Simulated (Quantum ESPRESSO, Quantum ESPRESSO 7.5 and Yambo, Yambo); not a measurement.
# Quasiparticle gap of PdS2 (1T monolayer) in Yambo

Wanted: ground state, empty states, screening and self-energy for PdS2 (1T monolayer).

Program: Quantum ESPRESSO 7.5 and Yambo 5.3.0. Level of theory: PBE and many-body steps on it, plane waves. Results are calculated unless marked as measured.

Report form: the programs' logs are mostly left out.

In doubt: a PseudoDojo file used here is known to give poor structures and forces, which bears on pressures, cells, forces and phonons.

### 1. The structure

The cell holds 3 atoms: 1 Pd and 2 S. Cell: a = 3.550 Å, b = 3.550 Å, c = 15.000 Å, α = 90.0°, β = 90.0°, γ = 120.0°. Vacuum lies along c.

The structure was relaxed with PBE. The runs that relaxed it are not among those shown.

### 2. Ground state

This step: Quantum ESPRESSO 7.5; DFT, PBE, plane waves, norm-conserving pseudopotentials.

The ground-state density comes first.

Contents of pw.in:

```
&control
  calculation = 'scf'
  prefix = 'x'
  outdir = 'o'
  pseudo_dir = 'pseudo'
/
&system
  ibrav = 0
  nat = 3
  ntyp = 2
  ecutwfc = 74.0
  nbnd = 20
  force_symmorphic = .true.
/
&electrons
  conv_thr = 1e-10
  electron_maxstep = 80
  mixing_beta = 0.5
/
ATOMIC_SPECIES
  Pd 106.42 Pd.upf
  S 32.06 S.upf
CELL_PARAMETERS angstrom
  3.5501569338 0.0000000000 0.0000000000
  -1.7750784670 3.0745260921 0.0000000000
  0.0000000000 0.0000000000 15.0000000000
ATOMIC_POSITIONS crystal
  Pd 0.0000000000 0.0000000000 0.5000000000
  S 0.3333333333 0.6666666667 0.5829582139
  S 0.6666666667 0.3333333333 0.4170417861
K_POINTS automatic
  12 12 1 0 0 0
```

Command:

```console
$ OMP_NUM_THREADS=1 mpirun -n 4 pw.x -nk 4 -in pw.in > pw.out
```

Run time: 20 s. Hardware: 4 MPI ranks of Arm Neoverse V2, shared host; peak memory 0.52 GiB.

Numbers from this step:

```
total energy               : -4288.0024 eV
gap                        : 1.241 eV
k of the valence top       : 0, 0, 0
k of the conduction bottom : 0, 0.25, 0
least direct gap           : 1.434 eV
```

The gap is indirect, with the least direct gap 0.19 eV higher.

### 3. Bands along the symmetry lines

Levels along a band path, at the cheap level, show where the edges lie and whether the meshes to come will hold them.

Contents of pw.in:

```
&control
  calculation = 'bands'
  prefix = 'x'
  outdir = 'o'
  pseudo_dir = 'pseudo'
/
&system
  ibrav = 0
  nat = 3
  ntyp = 2
  ecutwfc = 74.0
  nbnd = 21
  force_symmorphic = .true.
/
&electrons
  conv_thr = 1e-9
  electron_maxstep = 80
  diago_full_acc = .true.
  diago_thr_init = 5e-6
/
ATOMIC_SPECIES
  Pd 106.42 Pd.upf
  S 32.06 S.upf
CELL_PARAMETERS angstrom
  3.5501569338 0.0000000000 0.0000000000
  -1.7750784670 3.0745260921 0.0000000000
  0.0000000000 0.0000000000 15.0000000000
ATOMIC_POSITIONS crystal
  Pd 0.0000000000 0.0000000000 0.5000000000
  S 0.3333333333 0.6666666667 0.5829582139
  S 0.6666666667 0.3333333333 0.4170417861
K_POINTS crystal
  25
  0.00000000 0.00000000 0.00000000 1
  0.06250000 0.00000000 0.00000000 1
  0.12500000 0.00000000 0.00000000 1
  0.18750000 0.00000000 0.00000000 1
  0.25000000 0.00000000 0.00000000 1
  0.31250000 0.00000000 0.00000000 1
  0.37500000 0.00000000 0.00000000 1
  0.43750000 0.00000000 0.00000000 1
  0.50000000 0.00000000 0.00000000 1
  0.47916667 0.04166667 0.00000000 1
  0.45833333 0.08333333 0.00000000 1
  0.43750000 0.12500000 0.00000000 1
  0.41666666 0.16666666 0.00000000 1
  0.39583333 0.20833333 0.00000000 1
  0.37500000 0.25000000 0.00000000 1
  0.35416666 0.29166666 0.00000000 1
  0.33333333 0.33333333 0.00000000 1
  0.29166666 0.29166666 0.00000000 1
  0.25000000 0.25000000 0.00000000 1
  0.20833333 0.20833333 0.00000000 1
  0.16666666 0.16666666 0.00000000 1
  0.12500000 0.12500000 0.00000000 1
  0.08333333 0.08333333 0.00000000 1
  0.04166667 0.04166667 0.00000000 1
  0.00000000 0.00000000 0.00000000 1
```

It took 9.9 s on 4 MPI ranks; peak memory 0.39 GiB.

This step gave:

* gap: 1.241 eV
* k of the valence top: 0, 0, 0
* k of the conduction bottom: 0.25, 0, 0
* least direct gap: 1.434 eV

The gap is 1.241 eV, as in the run before at this level.

The electronic bands at the labelled points (eV, zero at the top of the highest filled band):

```tsv
point	band 12	band 13	band 14	band 15	band 16	band 17	band 18	band 19
Γ	-0.91	-0.53	0.00	0.00	2.55	2.55	5.57	6.06
halfway	-1.82	-0.65	-0.38	-0.19	1.24	2.23	6.52	6.87
M	-2.38	-1.68	-1.67	-1.25	2.08	2.35	6.26	7.05
halfway	-2.38	-2.26	-1.13	-0.98	1.72	1.95	7.06	8.05
K	-2.56	-2.04	-1.03	-1.03	1.58	1.58	7.79	9.01
halfway	-1.98	-0.84	-0.76	-0.05	1.60	1.64	6.97	7.06
Γ	-0.91	-0.53	0.00	0.00	2.55	2.55	5.57	6.06
```

### 4. Empty states on the mesh, 6×6×1 mesh, 91 bands

The sums over transitions need many empty states on a uniform mesh; this step solves for them.

Contents of pw.in:

```
&control
  calculation = 'nscf'
  prefix = 'x'
  outdir = 'o'
  pseudo_dir = 'pseudo'
/
&system
  ibrav = 0
  nat = 3
  ntyp = 2
  ecutwfc = 74.0
  nbnd = 91
  force_symmorphic = .true.
/
&electrons
  conv_thr = 1e-9
  electron_maxstep = 80
  diago_full_acc = .true.
  diago_thr_init = 5e-6
/
ATOMIC_SPECIES
  Pd 106.42 Pd.upf
  S 32.06 S.upf
CELL_PARAMETERS angstrom
  3.5501569338 0.0000000000 0.0000000000
  -1.7750784670 3.0745260921 0.0000000000
  0.0000000000 0.0000000000 15.0000000000
ATOMIC_POSITIONS crystal
  Pd 0.0000000000 0.0000000000 0.5000000000
  S 0.3333333333 0.6666666667 0.5829582139
  S 0.6666666667 0.3333333333 0.4170417861
K_POINTS automatic
  6 6 1 0 0 0
```

The job ended after 19 s (4 MPI ranks; peak memory 0.67 GiB; 74 s of CPU time).

Numbers from this step:

```
gap                                                           : 1.504 eV
k of the valence top                                          : 0, 0, 0
k of the conduction bottom                                    : 0, 0.1667, 0
least direct gap                                              : 1.602 eV
k points computed                                             : 7
lowest point of the top converged band, above the valence top : 33.61 eV
```

On this mesh the gap is 1.504 eV. The earlier step found 1.241 eV, so this mesh misses an edge.

### 5. Conversion and set-up

This step: Yambo 5.3.0; conversion and set-up on PBE, plane waves, norm-conserving pseudopotentials.

The states are converted to the many-body program's format and the q mesh is built.

Command:

```console
$ (cd o/x.save; p2y > p2y.log; mv SAVE ../..); yambo > setup.log
```

### 6. Screening and self-energy, 6×6×1 mesh, 91 bands, screening to 108.8 eV

G0W0 replaces the xc potential by the self-energy, built once from these orbitals. Only a window of levels is corrected, while the sums run over the empty bands that the input names.

This step: G0W0 on PBE, plane waves, norm-conserving pseudopotentials.

Contents of gw1.in:

```
HF_and_locXC
gw0
dyson
ppa
em1d
rim_cut
rim_w
RandQpts= 3000000
RandGvec= 100 RL
CUTGeo= "slab z"
RandGvecW= 9 RL
EXXRLvcs= 74 Ry
VXCRLvcs= 296 Ry
Chimod= "HARTREE"
% BndsRnXp
 1 | 91 |
%
NGsBlkXp= 8 Ry
% LongDrXp
 1 | 1 | 0 |
%
% GbndRnge
 1 | 91 |
%
DysSolver= "n"
ExtendOut
PPAPntXp= 27.21138 eV
% QPkrange
 1 | 7 | 6 | 20 |
%
```

Command:

```console
$ OMP_NUM_THREADS=1 mpirun -n 4 yambo -F gw1.in -J gw1 -C gw1 > gw1.log
```

Numbers from this step:

```
G0W0 gap on the mesh                         : 2.605 eV
starting gap on the mesh                     : 1.504 eV
k of the valence top                         : 0, 0, 0
k of the conduction bottom                   : 0, 0.1667, 0
least direct G0W0 gap on the computed points : 2.649 eV
Z at the valence top                         : 0.7125
Z at the conduction bottom                   : 0.7160
```

The gap on the mesh goes from 1.50 eV to 2.60 eV, a correction of +1.10 eV. The start differs from the 1.24 eV found before because the two sample other k points.

Limits: finite bands, cutoff and mesh; no spin polarisation; d states lean on the start; no spin-orbit coupling. v1 is the top filled band, c1 the lowest empty one. The levels before and after the correction (eV, zero at the valence-band top of each column):

```tsv
	conduction bottom	valence top
Kohn-Sham	1.50	0.00
G0W0	2.60	0.00
```

```tsv
	level	energy (eV)
Kohn-Sham	Γ v3	-0.528
Kohn-Sham	Γ v2-v1	0.000
Kohn-Sham	Γ c1-c2	2.552
Kohn-Sham	Γ c3	5.573
Kohn-Sham	(0 0.167 0) v3	-0.282
Kohn-Sham	(0 0.167 0) v2	-0.141
Kohn-Sham	(0 0.167 0) v1	-0.098
Kohn-Sham	(0 0.167 0) c1	1.504
Kohn-Sham	(0 0.167 0) c2	2.307
Kohn-Sham	(0 0.167 0) c3	6.114
G0W0	Γ v3	-0.665
G0W0	Γ v2-v1	0.000
G0W0	Γ c1-c2	3.723
G0W0	Γ c3	5.779
G0W0	(0 0.167 0) v3	-0.172
G0W0	(0 0.167 0) v2	-0.207
G0W0	(0 0.167 0) v1	-0.045
G0W0	(0 0.167 0) c1	2.605
G0W0	(0 0.167 0) c2	3.459
G0W0	(0 0.167 0) c3	6.252
```

### 7. Where the time went

Times are wall times on the hardware named with each run, good to a factor of about two.

```tsv
step	time	memory (GiB)
ground state	20 s	0.52
bands along the symmetry lines	9.9 s	0.39
empty states on the mesh	19 s	0.67
```

### 8. Outcome

```json
{
  "PBE gap": "1.24 eV, indirect",
  "G0W0 gap on the mesh": "2.60 eV",
  "G0W0 gap over the zone (rigid shift)": "2.34 eV",
  "GW settings": "6×6×1 mesh, 91 bands, screening to 108.8 eV, Godby-Needs plasmon pole",
  "known limits": "not at the basis limit; no spin polarisation; d states lean on the start; no spin-orbit coupling"
}
```

In words: G0W0 moves the gap on the mesh from 1.50 eV to 2.60 eV (+1.10 eV), with Z of 0.71 and 0.72 at the edges. The mesh misses the band edges by 0.26 eV in all; a rigid shift gives 2.34 eV for the zone. The dearest step here is «screening and self-energy». Bands and cutoff are finite, so the gap is not at the basis limit. The miss can reach some tenths of an eV and take either sign; the mesh is an error of its own. A denser mesh or path gives a starting gap of 1.24 eV: the GW mesh misses a band edge, so its gaps are not the fundamental one. The runs have no spin polarisation. For a closed low-spin shell that is the natural state; where a d or f shell is open it is a constraint, and the gap is then not the crystal's own. With d states at the gap, one-shot GW leans hard on its start. The many-body steps are scalar-relativistic: spin-orbit coupling is not in them.

[Paths, hosts, dates, memory and timing lines, banners, echoed tables and standing remarks are left out of the program output.]

[Logs are printed without paths, hosts, clocks, repeated set-up lines and the standing remarks that a program may print on its own settings, such as how far it seeks lower states.]

[Runs of the session that timed out or met a known fault of the program may be left out.]

[Hosts, paths, dates, database ids (printed as entryN), source tags and the programs' standing remarks are cut or masked in the printed files.]
